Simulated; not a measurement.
**Ir chain started as a zigzag under tension and compression**

Aim: how do moment and conductance of the Ir chain started as a zigzag follow its length?

Method: DFT PBE, plane waves, PAW; relaxation of a chain's period, in the first sound run; inputs show where later runs differ.

## Step 1: The structure

The cell holds 2 atoms: 2 Ir. Its edges and angles: a = 9.000 Å, b = 7.500 Å, c = 4.731 Å, α = 90.0°, β = 90.0°, γ = 90.0°. Vacuum lies along a and b. The structure's axis is c.

## Step 2: Relaxing the period

Band widths follow the bond lengths, so the chain is relaxed first. The atoms and the third cell vector are free; the box across stays fixed as vacuum. Moments are seeded so that a magnetic state can form if it lies lower. A Fermi-Dirac smearing is set since the result may be a metal. The pressure printed is a third of the stress's trace over the whole box, vacuum included; only the stress along the axis is relaxed.

Input file input.yaml:

```yaml
crystal:
  lattice:
    - [9.0, 0.0, 0.0]
    - [0.0, 7.5, 0.0]
    - [0.0, 0.0, 4.7308332025]
  atoms:
    - { symbol: Ir, position: [0.430126982, 0.5, 0.0], spin: 1.0 }
    - { symbol: Ir, position: [0.569873018, 0.5, 0.5], spin: 1.0 }
magnetization:
  spin_polarized: true
kpoints:
  mp_grid: { grid: [1, 1, 17] }
scf:
  occupations: { method: fermi_dirac, width: 0.05 }
hamiltonian:
  xc: pbe
relax:
  cell: { fix: [a, b, alpha, beta, gamma] }
  max_steps: 60
```

Launch:

```bash
> dft run input.yaml --threads 4 --pin off --max-ram 8192MiB --backend cpu --events-out ev --progress --plain --runs-dir out
```

Numbers of over 12 decimals in the logs are rounded to 6 here.

What it wrote:

```text
Engine: dft, aarch64-unknown-linux-gnu
Pseudopotentials: kind: paw
Pseudopotential: Ir, paw, valence charge 17, recommended cutoff 420 eV (normal), Ir.paw
Functional definition: PBE
  parameter kappa = 0.804
  parameter beta = 0.066725
  exchange = pbe_x(kappa = kappa, mu = beta*pi^2/3)
  correlation = pbe_c(beta = beta)
Crystal: 2 atoms, lattice volume = 319.331 Å³
Basis set: ecut = 420 eV, 6217 PW (Γ), exchange–correlation on 128×108×64 points (8 copies of the dense FFT grid, shifted against one another)
Bands: 22, of which v1, the nominal top of the filled ones, is band 17 counted from 1 (16 counted from 0)
Symmetry: 8 space group operations
Space group: Pmma (ITA 51), of the structure as read, at distance tolerance 6.8e-5 Å
Magnetic group: BNS 51.289 (UNI 387), of the structure as read, at distance tolerance 6.8e-5 Å
k-points: 9 of 17
Non-local potential: Ir, projectors of the file, l = 0: 3, l = 1: 2, l = 2: 2, l = 3: 1
PAW form: soft (Blöchl's): semilocal exchange-correlation on the pseudo side does not see the compensation charge
PAW one-centre angular grid: Ir, 590 points (default); XC on 64 Gauss nodes
Initial density: superposition of atomic densities (neutral atoms: chi_scale 0, normalization atom)
Starting moments: Σ|m| = 2 μB on 2 of 2 sites
Initial wavefunctions: pseudopotential atomic-orbital guess
Functional: x = pbe(κ = 0.804, μ = 0.219515), c = pbe(β = 0.066725)
SCF iter   1: F=—  HF=-23861.665400 eV  |F-HF|=—  |Δ(HF+E_count)|=         —  Δρ=1.15e-2 (↑1.15e-2 ↓8.21e-3)  dr2=1.48e0  dr2_m=8.16e-2  M=2.048 μB ∫|m|=2.063 μB  β_m=0.30  ethr=3.10e-3  ⟨swp⟩=6.3  Hψ=1885  notcnv=0
Mixer restart at iter 1: flushing history
preconditioner: auto → LDOS  [metal: Δε(μ)=0.023 eV  Ē_g=3.605 eV  σ=0.050 eV  W_gap=0.11  n_scr=38 (ndim 8)  ℏωp=8.8 eV  f_vac=0.691  D(μ)=7.89/eV (n_scr^D=52)]
spin=Collinear: LDOS preconditioning applied to the charge; magnetization (m = ρ↑ − ρ↓) channel mixes plain (no charge-response kernel on spin).
SCF iter   2: F=—  HF=-23861.730171 eV  |F-HF|=—  |Δ(HF+E_count)|=   6.48e-2  Δρ=7.72e-3 (↑7.72e-3 ↓5.45e-3)  dr2=4.75e-1  dr2_m=5.09e-2  M=2.115 μB ∫|m|=2.140 μB  β_m=0.50  ethr=3.10e-3  ⟨swp⟩=2.5  Hψ=700  notcnv=0
SCF iter   3: F=—  HF=-23862.026727 eV  |F-HF|=—  |Δ(HF+E_count)|=   2.97e-1  Δρ=3.07e-3 (↑2.72e-3 ↓3.07e-3)  dr2=1.32e-2  dr2_m=1.85e-2  M=2.320 μB ∫|m|=2.368 μB  β_m=0.67  ethr=1.40e-3  ⟨swp⟩=2.3  Hψ=653  notcnv=0
SCF iter   4: F=—  HF=-23862.148362 eV  |F-HF|=—  |Δ(HF+E_count)|=         —  Δρ=5.53e-3 (↑5.53e-3 ↓5.00e-3)  dr2=1.41e-2  dr2_m=7.38e-2  M=2.952 μB ∫|m|=3.012 μB  β_m=0.67  ethr=3.89e-5  ⟨swp⟩=2.3  Hψ=770  notcnv=0
Mixer restart at iter 4: flushing history
SCF iter   5: F=—  HF=-23862.145523 eV  |F-HF|=—  |Δ(HF+E_count)|=   2.84e-3  Δρ=2.13e-3 (↑2.01e-3 ↓2.13e-3)  dr2=1.84e-3  dr2_m=1.17e-2  M=2.988 μB ∫|m|=3.069 μB  β_m=0.84  ethr=3.89e-5  ⟨swp⟩=2.1  Hψ=782  notcnv=0
SCF iter   6: F=—  HF=-23862.147255 eV  |F-HF|=—  |Δ(HF+E_count)|=   1.73e-3  Δρ=4.87e-4 (↑4.87e-4 ↓3.67e-4)  dr2=6.70e-4  dr2_m=3.45e-4  M=3.037 μB ∫|m|=3.138 μB  β_m=0.77  ethr=5.41e-6  ⟨swp⟩=2.0  Hψ=750  notcnv=0
SCF iter   7: F=—  HF=-23862.147309 eV  |F-HF|=—  |Δ(HF+E_count)|=   5.37e-5  Δρ=1.18e-4 (↑1.06e-4 ↓1.18e-4)  dr2=1.64e-5  dr2_m=3.08e-5  M=3.038 μB ∫|m|=3.144 μB  β_m=0.89  ethr=1.97e-6  ⟨swp⟩=2.0  Hψ=634  notcnv=0
SCF iter   8: F=—  HF=-23862.147398 eV  |F-HF|=—  |Δ(HF+E_count)|=   8.94e-5  Δρ=3.13e-5 (↑3.13e-5 ↓2.37e-5)  dr2=2.73e-6  dr2_m=1.65e-6  M=3.043 μB ∫|m|=3.152 μB  β_m=0.89  ethr=4.82e-8  ⟨swp⟩=2.0  Hψ=730  notcnv=0
SCF iter   9: F=—  HF=-23862.147400 eV  |F-HF|=—  |Δ(HF+E_count)|=   1.92e-6  Δρ=1.20e-5 (↑9.26e-6 ↓1.20e-5)  dr2=5.28e-7  dr2_m=2.17e-7  M=3.044 μB ∫|m|=3.154 μB  β_m=0.88  ethr=8.03e-9  ⟨swp⟩=2.5  Hψ=701  notcnv=0
SCF iter  10: F=—  HF=-23862.147400 eV  |F-HF|=—  |Δ(HF+E_count)|=   2.96e-7  Δρ=6.89e-6 (↑2.17e-6 ↓6.89e-6)  dr2=1.78e-7  dr2_m=3.83e-8  M=3.044 μB ∫|m|=3.154 μB  β_m=0.83  ethr=1.55e-9  ⟨swp⟩=2.0  Hψ=652  notcnv=0
SCF iter  11: F=—  HF=-23862.147400 eV  |F-HF|=—  |Δ(HF+E_count)|=   2.55e-8  Δρ=2.65e-6 (↑7.96e-7 ↓2.65e-6)  dr2=1.17e-8  dr2_m=6.62e-9  M=3.044 μB ∫|m|=3.154 μB  β_m=0.91  ethr=2.94e-10  ⟨swp⟩=2.0  Hψ=1372  notcnv=0
SCF iter  12: F=-23862.147400 eV  HF=-23862.147400 eV  |F-HF|=4.26e-10  |Δ(HF+E_count)|=   1.65e-8  Δρ=6.76e-7 (↑4.55e-7 ↓6.76e-7)  dr2=5.17e-10  dr2_m=6.50e-10  M=3.044 μB ∫|m|=3.154 μB  ethr=3.45e-11  ⟨swp⟩=3.0  Hψ=1088  notcnv=0
SCF 1 converged in 12 iterations: F = -23862.147400 eV  dr2 = 5.17e-10
  greatest PAW one-centre occupation: 1.001 electrons in one spin orbital (limit 2), on the Ir atom at site 1 (counted from 0), in its partial waves of l = 1
relax step   1: F+E_penalty+E_count = -23862.14740048 eV  Δ(F+E_penalty+E_count) = +0.000e0 eV  max|allowed force component| = 2.895e0 eV/Å  Δτ_max = 0.0000 Å  P = -3.204 GPa  Ω = 319.331 Å³  fix = [a, b, alpha, beta, gamma]  reactions: a -1.860, b -0.112 GPa  (12 SCF iters, dr2 threshold 1.00e-7 eV, accepted)
Crystal: 2 atoms, lattice volume = 311.695 Å³
Basis set: ecut = 420 eV, 6085 PW (Γ), exchange–correlation on 128×108×64 points (8 copies of the dense FFT grid, shifted against one another)
Initial density: handed on by an earlier stage of this run
Starting moments: Σ|m| = 2 μB on 2 of 2 sites; this step starts from the density that it was given
Initial wavefunctions: those handed on with the density
iter 1 solved again at ethr=5.63e-4 eV; its pass at ethr=3.10e-3 eV (dr2=1.91e-1 eV) is discarded
SCF iter   1: F=—  HF=-23863.226063 eV  |F-HF|=—  |Δ(HF+E_count)|=         —  Δρ=1.53e-2 (↑1.53e-2 ↓9.41e-3)  dr2=1.92e-1  dr2_m=3.73e-1  M=1.781 μB ∫|m|=1.872 μB  β_m=0.30  ethr=5.63e-4  ⟨swp⟩=1.0  Hψ=2351  notcnv=0
preconditioner: auto → LDOS  [metal: Δε(μ)=0.063 eV  Ē_g=4.127 eV  σ=0.050 eV  W_gap=0.30  n_scr=38 (ndim 8)  ℏωp=8.9 eV  f_vac=0.722  D(μ)=3.42/eV (n_scr^D=12)]
spin=Collinear: LDOS preconditioning applied to the charge; magnetization (m = ρ↑ − ρ↓) channel mixes plain (no charge-response kernel on spin).
SCF iter   2: F=—  HF=-23863.195301 eV  |F-HF|=—  |Δ(HF+E_count)|=   3.08e-2  Δρ=1.10e-2 (↑1.10e-2 ↓7.28e-3)  dr2=8.00e-2  dr2_m=2.10e-1  M=1.728 μB ∫|m|=1.797 μB  β_m=0.65  ethr=5.63e-4  ⟨swp⟩=2.2  Hψ=522  notcnv=0
SCF iter   3: F=—  HF=-23863.200592 eV  |F-HF|=—  |Δ(HF+E_count)|=   5.29e-3  Δρ=1.50e-3 (↑1.50e-3 ↓1.44e-3)  dr2=6.12e-4  dr2_m=5.93e-3  M=1.498 μB ∫|m|=1.519 μB  β_m=0.78  ethr=2.35e-4  ⟨swp⟩=2.7  Hψ=749  notcnv=0
[...]
relax step   4: F+E_penalty+E_count = -23864.21327324 eV  Δ(F+E_penalty+E_count) = -4.411e-1 eV  max|allowed force component| = 3.216e-2 eV/Å  Δτ_max = 0.0889 Å  P = -0.796 GPa  Ω = 280.154 Å³  energy of the carried Pulay correction = +1.547e-3 eV  fix = [a, b, alpha, beta, gamma]  reactions: a -0.048, b -0.119 GPa  (8 SCF iters, dr2 threshold 2.00e-7 eV, accepted)
[...]
relax step   5: F+E_penalty+E_count = -23864.26792935 eV  Δ(F+E_penalty+E_count) = -5.466e-2 eV  max|allowed force component| = 5.780e-1 eV/Å  Δτ_max = 0.0269 Å  P = +0.508 GPa  Ω = 267.703 Å³  energy of the carried Pulay correction = +2.081e-3 eV  fix = [a, b, alpha, beta, gamma]  reactions: a +0.339, b -0.121 GPa  (9 SCF iters, dr2 threshold 2.00e-7 eV, accepted)
[...]
relax step   6: F+E_penalty+E_count = -23864.28070043 eV  Δ(F+E_penalty+E_count) = -1.277e-2 eV  max|allowed force component| = 1.356e-1 eV/Å  Δτ_max = 0.0098 Å  P = -0.081 GPa  Ω = 269.868 Å³  energy of the carried Pulay correction = +1.987e-3 eV  fix = [a, b, alpha, beta, gamma]  reactions: a -0.119, b -0.121 GPa  (8 SCF iters, dr2 threshold 2.00e-7 eV, accepted)
[...]
relax step   7: F+E_penalty+E_count = -23864.28061616 eV  Δ(F+E_penalty+E_count) = +8.427e-5 eV  max|allowed force component| = 1.033e-1 eV/Å  Δτ_max = 0.0098 Å  P = -0.050 GPa  Ω = 271.079 Å³  energy of the carried Pulay correction = +1.934e-3 eV  fix = [a, b, alpha, beta, gamma]  (8 SCF iters, dr2 threshold 2.00e-7 eV, rejected (line search))
[...]
relax step   8: F+E_penalty+E_count = -23864.28131569 eV  Δ(F+E_penalty+E_count) = -6.153e-4 eV  max|allowed force component| = 3.926e-3 eV/Å  Δτ_max = 0.0049 Å  P = -0.050 GPa  Ω = 270.380 Å³  energy of the carried Pulay correction = +1.965e-3 eV  fix = [a, b, alpha, beta, gamma]  reactions: a -0.028, b -0.121 GPa  (9 SCF iters, accepted)
Basis set: ecut = 420 eV, 5291 PW (Γ), exchange–correlation on 128×108×54 points (8 copies of the dense FFT grid, shifted against one another)
Initial wavefunctions: pseudopotential atomic-orbital guess (no wavefunctions were taken with the density)
iter 1 solved again at ethr=9.30e-7 eV; its pass at ethr=3.10e-3 eV (dr2=3.16e-4 eV) is discarded
SCF iter   1: F=—  HF=-23864.277796 eV  |F-HF|=—  |Δ(HF+E_count)|=         —  Δρ=1.20e-4 (↑1.20e-4 ↓1.17e-4)  dr2=2.31e-5  dr2_m=1.07e-7  M=0.565 μB ∫|m|=0.585 μB  β_m=0.65  ethr=9.30e-7  ⟨swp⟩=3.1  Hψ=2883  notcnv=0
preconditioner: auto → LDOS  [metal: Δε(μ)=0.095 eV  Ē_g=4.850 eV  σ=0.050 eV  W_gap=0.42  n_scr=8 (ndim 8)  ℏωp=9.6 eV  f_vac=0.712  D(μ)=3.21/eV (n_scr^D=10)]
spin=Collinear: LDOS preconditioning applied to the charge; magnetization (m = ρ↑ − ρ↓) channel mixes plain (no charge-response kernel on spin).
SCF iter   2: F=—  HF=-23864.277831 eV  |F-HF|=—  |Δ(HF+E_count)|=   3.47e-5  Δρ=3.91e-5 (↑3.91e-5 ↓3.87e-5)  dr2=2.97e-6  dr2_m=1.83e-8  M=0.564 μB ∫|m|=0.585 μB  β_m=0.57  ethr=6.78e-8  ⟨swp⟩=2.6  Hψ=716  notcnv=0
SCF iter   3: F=—  HF=-23864.277833 eV  |F-HF|=—  |Δ(HF+E_count)|=   1.89e-6  Δρ=9.31e-6 (↑8.78e-6 ↓9.31e-6)  dr2=2.23e-7  dr2_m=7.34e-9  M=0.564 μB ∫|m|=0.585 μB  β_m=0.63  ethr=8.75e-9  ⟨swp⟩=2.2  Hψ=563  notcnv=0
SCF iter   4: F=—  HF=-23864.277833 eV  |F-HF|=—  |Δ(HF+E_count)|=   2.62e-7  Δρ=2.12e-6 (↑2.02e-6 ↓2.12e-6)  dr2=1.52e-8  dr2_m=8.41e-10  M=0.564 μB ∫|m|=0.585 μB  β_m=0.67  ethr=6.57e-10  ⟨swp⟩=2.4  Hψ=616  notcnv=0
SCF iter   5: F=—  HF=-23864.277833 eV  |F-HF|=—  |Δ(HF+E_count)|=   4.14e-8  Δρ=5.23e-7 (↑4.84e-7 ↓5.23e-7)  dr2=1.49e-9  dr2_m=9.01e-11  M=0.564 μB ∫|m|=0.585 μB  β_m=0.74  ethr=4.46e-11  ⟨swp⟩=2.0  Hψ=562  notcnv=0
SCF iter   6: F=—  HF=-23864.277833 eV  |F-HF|=—  |Δ(HF+E_count)|=   2.23e-9  Δρ=1.69e-7 (↑1.35e-7 ↓1.69e-7)  dr2=7.43e-11  dr2_m=2.26e-11  M=0.564 μB ∫|m|=0.585 μB  β_m=0.84  ethr=4.39e-12  ⟨swp⟩=2.2  Hψ=563  notcnv=0
SCF iter   7: F=—  HF=-23864.277833 eV  |F-HF|=—  |Δ(HF+E_count)|=  1.31e-10  Δρ=5.83e-8 (↑3.23e-8 ↓5.83e-8)  dr2=1.28e-11  dr2_m=3.23e-12  M=0.564 μB ∫|m|=0.585 μB  β_m=0.83  ethr=1.00e-12  ⟨swp⟩=2.3  Hψ=494  notcnv=0
SCF iter   8: F=-23864.277833 eV  HF=-23864.277833 eV  |F-HF|=7.28e-12  |Δ(HF+E_count)|=  1.46e-11  Δρ=1.67e-8 (↑1.67e-8 ↓1.26e-8)  dr2=7.42e-13  dr2_m=4.10e-13  M=0.564 μB ∫|m|=0.585 μB  ethr=1.00e-12  ⟨swp⟩=4.1  Hψ=1659  notcnv=0
SCF 9 converged in 8 iterations: F = -23864.277833 eV  dr2 = 7.42e-13
relax step   9: F+E_penalty+E_count = -23864.27783294 eV  Δ(F+E_penalty+E_count) = +3.483e-3 eV  max|allowed force component| = 3.555e-3 eV/Å  Δτ_max = 0.0000 Å  P = -0.050 GPa  Ω = 270.380 Å³  fix = [a, b, alpha, beta, gamma]  reactions: a -0.027, b -0.121 GPa  stress off target by 2.50e-3 GPa on what of the cell is left free  SCF on the basis re-selected at this cell (its energy is not comparable with the rows above)  (8 SCF iters)
basis re-selected at this cell: Δ(F+E_penalty+E_count) = +3.483e-3 eV, ΔP = -0.000 GPa vs the last step (what re-selecting the basis moved, of the pressure what is left beyond the Pulay correction that the steps carried, after the strain that the cell walked since its last selection, with what the two solves' SCF thresholds leave and, on support functions, any second-order correction that the steps lacked; it is no measure of the basis error at this ecutwfc). The dense FFT grid was sized anew with the basis: this SCF ran on 64×54×27 points, the steps before it on 64×54×32, so part of this shift can come from that change (see relax.cell in the input reference). [rest of the remark cut]
SCF converged after 8 iterations
Magnetization: 0.5644 μB (17.2822 up, 16.7178 down)
Absolute magnetization: 0.5846 μB (∫|ρ↑−ρ↓|, with the PAW one-centre terms)
Spin contamination: 0.0045 ħ² per cell (⟨S²⟩ above its minimum at these occupations)
Per-site moments (μB) at R_I (Å): [(0.199838, 0.937930), (0.199838, 0.937930)]
Free energy (F): -23864.277833 eV
Harris-Foulkes:  -23864.277833 eV  (|F-HF|=7.28e-12)
Internal energy: -23864.250848 eV  (E = F + TS)
E sigma→0 (E₀):  -23864.264340 eV
Entropy (-TS):   -0.026985 eV (-13.493 meV/atom)
Fermi energy:    -1.803994 eV
--- Per-component energies (eV) ---
  E_band       = -1060.877166
  E_kinetic    = 1236.083705
  E_local      = -10161.003142  (includes V_loc(G=0)·N_el)
  E_nonlocal   = 153.938039
  E_hartree    = 4382.781083
  E_xc         = -527.588298
  E_vxc        = -588.425231  (∫ρ·V_xc dr)
  E_paw        = -18448.875971  (= ΣΔE_a)
  E_vpaw       = -467.032749  (= ΣTr[D̂ρ^β])
  E_aug_tail   = 0.000135  (compensation charges beyond the density's cutoff)
  E_ewald      = -499.586397
  E_smearing   = -0.026985  (= −TS)
  E_closure    = 0.000000  (closes the sum)
  Σ components = -23864.277833   (vs F -23864.277833, Δ=0.00e0)
--- Forces (eV/Å), atoms counted from 1 ---
  atom   1  Ir    -0.00355514     0.00000000    -0.00000000
  atom   2  Ir     0.00355514     0.00000000     0.00000000
  max |Σ_I F_I| component: 4.04e-28 eV/Å
--- Stress (GPa, compression-positive) ---
       -0.027315       0.000000      -0.000000
        0.000000      -0.120612      -0.000000
       -0.000000      -0.000000      -0.002503
  P = ⅓ Tr σ = -0.0501 GPa (-0.501 kbar)
--- Relaxed structure (8 steps of the walk, 7 accepted, 1 SCFs on fresh bases) ---
  F+E_penalty+E_count = -23864.27783294 eV   max|allowed force component| = 3.555e-3 eV/Å   (the final SCF, on the basis selected at the relaxed cell)
  cell:  # Å, volume = 270.3799 Å³
    - [9.0, 0.0, 0.0]
    - [0.0, 7.5, 0.0]
    - [0.0, 0.0, 4.005628]
  atoms:
    - { symbol: Ir, position: [0.440197, 0.500000, 0.0] }
    - { symbol: Ir, position: [0.559803, 0.500000, 0.500000] }
```

Elapsed: 19 s, on 4 threads of Arm Neoverse V2, shared host; peak memory 0.6 GiB.

Step by step:

```
step  energy less that of the first step (eV)  largest force component (eV/Å)  pressure (GPa)  volume (Å³)
   1                                   0.0000                          2.8950           -3.20       319.33
   2                                  -1.0572                          0.1425           -2.52       311.69
   3                                  -1.6248                          1.1197           -1.28       296.12
   4                                  -2.0659                          0.0322           -0.80       280.15
   5                                  -2.1205                          0.5780            0.51       267.70
   6                                  -2.1333                          0.1356           -0.08       269.87
   7                                  -2.1332                          0.1033           -0.05       271.08
   8                                  -2.1339                          0.0039           -0.05       270.38
  9*                                  -2.1304                          0.0036           -0.05       270.38
```

Relaxation steps marked * repeat the geometry before them on a plane-wave basis chosen anew for their cell, so energy and pressure can jump there. Relaxation step 7 was tried and not accepted.

Forces are held to the 8 operations that the run works with; a distortion that breaks them can't arise in this run.

```
cell as run  before  after   change
      c (Å)   4.731  4.006  -15.3 %
```

The atoms that moved most (Å, along periodic axes as changes of fractional coordinates times the final cell, across vacuum about the mean position):

```
atom      dx     dy     dz  length
 Ir1   0.091  0.000  0.000   0.091
 Ir2  -0.091  0.000  0.000   0.091
```

The relaxed structure:

```
Ir
1.0
     9.00000    0.00000    0.00000
     0.00000    7.50000    0.00000
     0.00000    0.00000    4.00563
Ir
2
Direct
  0.44020 0.50000 0.00000
  0.55980 0.50000 0.50000
```

This step gave:

| Quantity | Value |
| --- | --- |
| energy at zero smearing | -23864.2643 eV |
| total moment | 0.5644 μB |
| absolute moment | 0.5846 μB |
| cell length along the wire | 4.006 Å |

Site moment by atom:

```
atom  site moment (μB)
 Ir1             0.200
 Ir2             0.200
```

The cell's length comes to 4.006 Å with an absolute moment of 0.58 μB a cell. That is -15 % against the start, more than a small adjustment.

[end of part 1 of 4]

[Logs are printed without paths, hosts, clocks, repeated set-up lines and the standing remarks that a program may print on its own settings, such as how far it seeks lower states.]

[Hosts, paths, dates, database ids (printed as entryN), source tags and the programs' standing remarks are cut or masked in the printed files.]
